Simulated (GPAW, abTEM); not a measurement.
# Does bonding show in the electron microscope? WS2 monolayer, Ta on a W site

Question: image and diffraction simulations usually add up neutral spherical atoms. How large is the error for a WS2 monolayer, Ta on a W site, in scanning-probe images and phase-contrast images?

The sheet lies in the middle of a cell with vacuum above and below. All numbers are calculated.

**1. Relax the structure**

The density hangs on the geometry, so the atoms are relaxed first, from slightly displaced sites so that no symmetry traps them, in the host's fixed cell.

Settings: GPAW 26.7.0, PBE, 400 eV, 1×1×1 k-points, Fermi–Dirac width 0.05 eV, spin-polarised, BFGS to 0.05 eV/Å.

```console
$ OMP_NUM_THREADS=1 mpirun -n 4 gpaw python run.py > gpaw.log
```

```text
BFGS:    0     -264.463174        1.267107
BFGS:    1     -264.668641        0.667909
BFGS:    2     -264.798452        0.328524
BFGS:    3     -264.815775        0.244805
...
BFGS:    7     -264.845061        0.075060
BFGS:    8     -264.846250        0.070018
BFGS:    9     -264.846853        0.034051
cell  9.5400 11.0158 12.3400  90.00 90.00 90.00
```

After 9 steps the energy has changed by -0.384 eV; the last force printed is 0.034 eV/Å. It took 20 min on 4 cores of Arm Neoverse N1 (shared host), peak memory 1.9 GiB.

Shortest distances after relaxation: S–W 2.410 Å, S–Ta 2.451 Å, S–S 3.141 Å, W–W 3.143 Å.

**2. Density and charge transfer**

Fast electrons feel the potential of the nuclei and of all the electrons, so the PAW density is rebuilt with its core regions. Subtracting spherical free atoms from the same code cancels the cores and leaves the deformation density Δρ, the part due to bonding.

Settings: PBE, 500 eV, 2×1×1 k-points, Fermi–Dirac width 0.05 eV, spin-polarised; supercell of 36 atoms.

```console
$ OMP_NUM_THREADS=1 mpirun -n 4 gpaw python run.py > gpaw.log
```

```text
|iter:   1|       0s | -268.450151 | +0.25 |       |  +3.6003|
|iter:   2|      41s | -268.712573 | -0.93 | -1.09 |  +3.4428|
|iter:   3|      82s | -266.497061 | -1.16 | -1.15 |  +2.3859|
...
|iter:  18|     692s | -265.161417c| -7.05 | -4.54c|  +0.0069|
|iter:  19|     732s | -265.161410c| -7.39 | -4.54c|  +0.0028|
|iter:  20|     754s | -265.161415c| -7.55c| -4.97c|  +0.0011|
```

```text
grid (100, 120, 128)  electrons 1271.000  moved by bonding 8.038 e
deformation density beyond 0.5 A of the nuclei: max 0.149, min -0.112 e/A^3
```

Deformation density in a plane through the shortest contact of the Ta atom at the origin, in 0.01 e/Å³ (clipped at ±99); x from -1.6 to 4.1 Å, y from 2.4 down to -2.4 Å:

```text
  2   7   7   0  -4  -1   2   3   1   2   8   9   3   0  -1  -2
  .   0   6   3   0   2   3   3   0  -4  -2   2   1   0   0  -1
  .  -2   6   4   1   2   3   2   0  -4  -3   0   0   0  -1  -1
  1  11  11   3  -3  -2   0   1   2   2   5   5   3   0  -1  -1
  5  12   8  -2  -5  -4  -6  -1   4   6   6   6   3   0  -1  -1
  1   1  -2  -3   .   2  -4   0   9   5  -4   .   0   0  -1  -1
 -2  -5  -6  -1   .   .  -3   4  14   8   .   .   0   2   0  -1
  0  -1  -5  -3   .   0  -4   0   9   6  -6   .   4   2   0  -1
  4   4  -2  -8  -7  -5  -7  -3   2   1  -4  -4   0   0  -1  -1
  7   4   0  -3  -2   0  -1  -2  -1  -2  -3  -2  -1  -1  -1  -1
  8   2  -1  -1   2   5   3   0  -2  -2  -2  -2  -1  -1  -1   0
  4   1  -1   0   4   7   4   0  -2  -2  -2  -2  -1  -1  -1   0
  0   1   1   1   7  11   6   1  -1  -2  -3  -2  -1   0   0   0
```

Atoms in or within 0.15 Å of the plane: S (2.5, 0.0), Ta (0.0, 0.0) Å. Dots mark points within about 0.45 Å of a nucleus; large values next to them are atomic features.

Along the shortest contact from the Ta atom at the map's origin, Ta–S at 2.45 Å, Δρ is +0.10 e/Å³ at the midpoint and highest, +0.14, 1.47 Å from Ta (points within 0.5 Å of a nucleus left out): a bond charge, the mark of covalency, pulled towards S. At the midpoints of other shortest contacts it is +0.11 (W–S, 2.41 Å), -0.01 (S–S, 3.14 Å), +0.02 (W–W, 3.14 Å) and +0.02 (W–Ta, 3.19 Å) e/Å³. Point values carry grid noise of about 0.01 e/Å³. The moments given at the start die out. The run needed 20 iterations, 16 min.

Atoms whose charge stands out: Ta36 +0.229, S24 -0.123, S25 -0.123, S30 -0.120, S31 -0.119, S32 -0.119 e; averages by element: W +0.198, S -0.100, Ta +0.229 e.

**3. Scanning probe: integrated centre of mass and ABF**

The integrated centre-of-mass signal follows the projected potential of a thin sample, so it responds to any shift of charge; annular bright field is given beside it. The probe is focused on the sheet.

Settings: abTEM 1.0.9, 60 kV, 2×2×1 cells, grid 138×158, 12 slices, atoms at rest, semi-angle 25 mrad, ABF 12–25 mrad, Gaussian source blur σ = 0.25 Å; iCOM in arbitrary units. Columns, named by their atoms per repeat: Ta (6.36, 5.52), S2_1st (7.98, 6.45), W_2nd (7.96, 8.29), S2_3rd (6.36, 9.18), W_far (3.17, 0.01), S2_far (1.59, 0.92), void (0.00, 7.44) Å; 'void' is a point in the widest open channel, away from the defect; 1st, 2nd and so on count shells round it.

| column | iCOM − void, atoms | bonded | change (%) | ABF, atoms (%) | bonded (%) |
| --- | --- | --- | --- | --- | --- |
| Ta | 0.0307 | 0.0305 | -0.7 | 68.22 | 68.20 |
| S2_1st | 0.0297 | 0.0288 | -3.3 | 71.70 | 71.74 |
| W_2nd | 0.0315 | 0.0315 | +0.1 | 68.15 | 68.13 |
| S2_3rd | 0.0293 | 0.0286 | -2.3 | 71.87 | 71.91 |
| W_far | 0.0310 | 0.0312 | +0.5 | 68.78 | 68.76 |
| S2_far | 0.0298 | 0.0291 | -2.1 | 71.68 | 71.72 |

Against the void, S2_1st changes by -3.3 % and W_far by +0.5 %. Screening by site charges alone doesn't account for these signs and sizes; the redistribution between atoms, bonds and voids matters as well. At these points the largest ABF change is 0.042 % of the beam. Time: 55 s.

**4. Phase-contrast images through focus**

Defocus sets how strongly, and with which sign, the lens passes each spatial frequency; bonding changes the potential mostly at the lowest ones. Defocus counts from the exit plane, 5.4 Å below the sheet's middle.

Settings: abTEM 1.0.9, 60 kV, 1×1×1 cells, grid 120×138, 12 slices, atoms at rest, Cs 2 μm, focal spread 30 Å, aperture 35 mrad; positive defocus is underfocus. Intensity relative to vacuum, independent atoms / with bonding. Columns, named by their atoms per repeat: Ta (6.36, 5.52), S2_1st (7.98, 6.45), W_2nd (7.96, 8.29), S2_3rd (6.36, 9.18), W_far (3.17, 0.01), S2_far (1.59, 0.92), void (0.00, 7.44) Å; 'void' is a point in the widest open channel, away from the defect; 1st, 2nd and so on count shells round it.

| defocus (Å) | Ta | S2_1st | W_2nd | S2_3rd | W_far | void |
| --- | --- | --- | --- | --- | --- | --- |
| -200 | 0.825 / 0.821 | 0.807 / 0.816 | 0.833 / 0.829 | 0.799 / 0.810 | 0.833 / 0.830 | 1.417 / 1.410 |
| -130 | 1.340 / 1.345 | 1.269 / 1.260 | 1.344 / 1.349 | 1.266 / 1.259 | 1.335 / 1.339 | 0.979 / 0.980 |
| 20 | 0.739 / 0.737 | 0.819 / 0.821 | 0.740 / 0.739 | 0.824 / 0.826 | 0.741 / 0.740 | 1.019 / 1.018 |
| 130 | 0.725 / 0.725 | 0.656 / 0.662 | 0.713 / 0.711 | 0.654 / 0.659 | 0.717 / 0.716 | 1.027 / 1.022 |
| 200 | 1.403 / 1.412 | 1.309 / 1.301 | 1.392 / 1.398 | 1.318 / 1.306 | 1.388 / 1.395 | 0.883 / 0.887 |

The largest change at any listed point, and its share of that image's contrast range (maximum minus minimum): 0.011 (2 %) at -200 Å, 0.009 (2 %) at -130 Å, 0.002 (1 %) at 20 Å, 0.006 (1 %) at 130 Å, 0.012 (2 %) at 200 Å.

**5. Answer**

Putting the DFT potential in place of independent atoms changes iCOM column contrast by -3.3 to +0.5 % and phase contrast by up to 2 % of its range. The bond at the defect, Ta–S, has Δρ = +0.10 e/Å³ at its midpoint, a covalent bond charge. Limits: the bonding term is static and added to Lobato atoms; no inelastic scattering; a small supercell, so defects interact.

[Outputs are excerpts: Python notices, other lines and further rows are left out; steps that failed or that the build refused (PBEsol, TPSS) are not shown.]

[Logs are printed without paths, hosts, clocks, repeated set-up lines and the standing remarks that a program may print on its own settings, such as how far it seeks lower states.]
